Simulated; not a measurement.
# What other settings do to the phonons of TlHg2 (built on the sites of a database entry of NaHg2), part 2 of 2

Aim: a phonon run on TlHg2 (built on the sites of a database entry of NaHg2) at the usual settings, then tests of other inputs against it.

DFT PBEsol, scalar-relativistic, plane waves, PAW.

So far, highest frequency on the path or at a solved wavevector (cm⁻¹): step 3 (phonons on a q mesh) 107.

The structure was built from a prototype and need not be the compound's stable phase.

### Step 4. Test: Anderson mixing at beta 1.5

The change under test: Anderson mixing at beta 1.5. Strong mixing can keep the SCF from settling. Against the base run the input also has no q mesh and a cap on SCF iterations.

Contents of input.yaml:

```yaml
crystal:
  lattice:
    - [5.3096746926, -3.1993e-06, 0.0]
    - [-2.6548345756, 4.5983147693, 0.0]
    - [0.0, 0.0, 3.1129072841]
  atoms:
    - { symbol: Tl, position: [0.0, 0.0, 0.0] }
    - { symbol: Hg, position: [0.3333333333, 0.6666666667, 0.5] }
    - { symbol: Hg, position: [0.6666666667, 0.3333333333, 0.5] }
kpoints:
  mp_grid: { grid: [10, 10, 12] }
hamiltonian:
  xc: pbesol
scf:
  occupations: { method: methfessel_paxton, width: 0.15 }
  max_iter: 60
  mixing: { algorithm: anderson, beta: 1.5, ndim: 1, preconditioner: none }
output:
  eigenvalues: true
phonons:
  method: dfpt
```

Started as:

```sh
> dft run input.yaml --threads 8 --pin off --max-ram 14336MiB --backend cpu --events-out ev --progress --plain --runs-dir out
```

Numbers of over 12 decimals in the logs are rounded to 6 here.

The program printed:

```text
Error: invalid value for `scf.mixing.beta`: must be finite and in (0, 1]; got 1.5
```

Wall time 0.02 s (8 threads of Arm Neoverse V2, shared host); peak memory 0.031 GiB.

The input was rejected at the start.

The program's message: “Error: invalid value for `scf.mixing.beta`: must be finite and in (0, 1]; got 1.5”

The fault put into the input: mixing far too strong.

### Step 5. Test: SCF threshold 1e-07 eV

The change under test: SCF threshold 1e-07 eV. Left out, the threshold of a response run is 1e-10 eV or tighter, since second derivatives need a tighter ground state than energies do; the typed value is looser. Against the base run the input also has a 2×2×2 q mesh.

input.yaml, the sections that differ from step 4:

```yaml
scf:
  occupations: { method: methfessel_paxton, width: 0.15 }
  convergence: { dr2_threshold: 1.0e-07 }
phonons:
  method: dfpt
  qmesh: [2, 2, 2]
  temperatures: { t_max: 1000, t_step: 50 }
  qpath:
    path:
      - [[0.0, 0.0, 0.0], [0.5, 0.0, 0.0], [0.33333333, 0.33333333, 0.0], [0.0, 0.0, 0.0], [0.0, 0.0, 0.5], [0.5, 0.0, 0.5], [0.33333333, 0.33333333, 0.5], [0.0, 0.0, 0.5]]
      - [[0.5, 0.0, 0.5], [0.5, 0.0, 0.0]]
      - [[0.33333333, 0.33333333, 0.5], [0.33333333, 0.33333333, 0.0]]
    npoints: 10
# crystal, kpoints, hamiltonian, output: as in step 4
```

The program printed:

```text
[...]
Crystal: 3 atoms, lattice volume = 76.003 Å³
Basis set: ecut = 420 eV, 1493 PW (Γ), exchange–correlation on 72×72×48 points (8 copies of the dense FFT grid, shifted against one another)
Bands: 32, of which v1, the nominal top of the filled ones, is band 27 counted from 1 (26 counted from 0)
Symmetry: 24 space group operations
k-points: 98 of 1200
[...]
SCF iter   1: F=—  HF=-38631.736795 eV  |F-HF|=—  |Δ(HF+E_count)|=         —  Δρ=3.02e-3  dr2=9.68e-3  ethr=1.77e-3  ⟨swp⟩=5.7  Hψ=11470  notcnv=0
[...]
SCF iter   7: F=-38631.734902 eV  HF=-38631.734902 eV  |F-HF|=9.58e-9  |Δ(HF+E_count)|=   2.70e-8  S|Δr|=    0.00e0  Δρ=4.50e-6  dr2=2.12e-8  ethr=1.89e-10  ⟨swp⟩=10.6  Hψ=19372  notcnv=0
SCF 1 converged in 7 iterations: F = -38631.734902 eV  dr2 = 2.12e-8
[...]
SCF converged after 7 iterations
[...]
Free energy (F): -38631.734902 eV
[...]
Internal energy: -38631.735687 eV  (E = F + TS)
E sigma→0 (E₀):  -38631.735098 eV
Entropy (-TS):   0.000785 eV (0.262 meV/atom)
Fermi energy:    13.143829 eV
[...]
--- Band table (eV; the first three rows and the last of 98) ---
  k-point 0: bands = [... 23 lower, 6.8768, 9.7065, 11.8638, 13.6250, 13.6250, 14.0696, 14.0696, 20.3365, ... 1 higher]
  k-point 1: bands = [... 23 lower, 6.8350, 9.7667, 11.9337, 13.7590, 13.7590, 14.2112, 14.2112, 19.2366, ... 1 higher]
  k-point 2: bands = [... 23 lower, 6.7256, 9.9554, 12.1573, 14.1478, 14.1478, 14.6090, 14.6090, 17.2454, ... 1 higher]
  k-point 97: bands = [... 23 lower, 9.5854, 10.7557, 11.5461, 11.5899, 12.5366, 13.1777, 18.4057, 18.8846, ... 1 higher]
[...]
ASR residual: 2.641e-3 → 0.000e0 eV/Å²; symmetrization residual: 1.787e-7 eV/Å²
  ASR residual per site (eV/Å²): 2.64e-3 5.42e-4 5.42e-4
  Γ frequencies (cm⁻¹): -9.33 0.00 0.00 0.00 23.93 54.89 54.89 72.24 72.24
--- Phonons (arbitrary-q DFPT): 4 irreducible q on the 2×2×2 mesh ---
[...]
interpolated dispersion: 93 rows × 9 modes
[...]
```

Run time: 3.1 min. Hardware: 8 threads; peak memory 2.1 GiB; 24 min of CPU time.

Numbers from this step:

| Quantity | Value |
| --- | --- |
| sum-rule residual before enforcement | 0.002641 eV/Å² |
| lowest frequency on the path | -12.55 cm⁻¹ |
| lowest optical zone-centre mode | -9.33 cm⁻¹ |
| lowest mode on the q mesh (acoustic modes at Γ apart) | -12.55 cm⁻¹ |

Frequencies (cm⁻¹) solved at each irreducible wavevector; negative means imaginary. Frequencies by wavevector, by row:

```tsv
q in reciprocal lattice units	star	mode 1	mode 2	mode 3	mode 4	mode 5	mode 6	mode 7	mode 8	mode 9
0 0 0	1	-9.3	0	0	0	23.9	54.9	54.9	72.2	72.2
0 0 -0.5	1	18	18	31.1	31.1	58.8	66.8	66.8	71.3	100.6
0 -0.5 0	3	8.8	12.7	19.1	26.1	27.2	28	56.9	64	83.6
0 -0.5 -0.5	3	-12.6	14.3	28.2	39.1	53.8	65	69.5	73.7	105.5
```

Patterns of degenerate modes are one choice out of their space. The modes at Γ (shares of kinetic energy by element, %) (negative means imaginary):

```tsv
mode	frequency (cm⁻¹)	symmetry	Tl %	Hg %
1	-9.3	B1g	0	100
2	0.0	acoustic	34	66
3	0.0	acoustic	34	66
4	0.0	acoustic	34	66
5	23.9	A2u	66	34
6	54.9	E1u	66	34
7	54.9	E1u	66	34
8	72.2	E2g	0	100
9	72.2	E2g	0	100
```

With SCF threshold 1e-07 eV the modes at Γ move by less than 0.1 cm⁻¹.

### Step 6. Outcome

```json
{
 "highest optical mode at the zone centre (no LO-TO term), base": "72.2 cm⁻¹",
 "lowest optical zone-centre mode, base": "-9.3 cm⁻¹",
 "highest optical mode at the zone centre (no LO-TO term), SCF threshold 1e-07 eV": "72.2 cm⁻¹",
 "lowest optical zone-centre mode, SCF threshold 1e-07 eV": "-9.3 cm⁻¹"
}
```

In words: With Anderson mixing at beta 1.5 the run was refused at the start: mixing far too strong. With SCF threshold 1e-07 eV the modes at Γ move by less than 0.1 cm⁻¹. The base run itself has imaginary modes: it ran to its end, but the structure is not a minimum. With no gap, or one that is small against the smearing, the frequencies hang on the k mesh and the smearing, most of all near Kohn anomalies. The phonon runs are without spin polarisation, although the cell has an odd electron count. An optical mode within 15 cm⁻¹ of zero is at the mercy of small errors in the force constants, and even its sign is uncertain. Spin-orbit coupling is left out, which can matter for the heavy elements here. A phonon run warned that its eigensolver left some bands unconverged in a pass. The starting cell was built on a prototype and not taken from a measurement, so the phase need not exist. These are harmonic frequencies at zero temperature: anharmonic shifts, linewidths and thermal expansion are left out.

[Logs are printed without paths, hosts, clocks, repeated set-up lines and the standing remarks that a program may print on its own settings, such as how far it seeks lower states.]

[Hosts, paths, dates, database ids (printed as entryN), source tags and the programs' standing remarks are cut or masked in the printed files.]
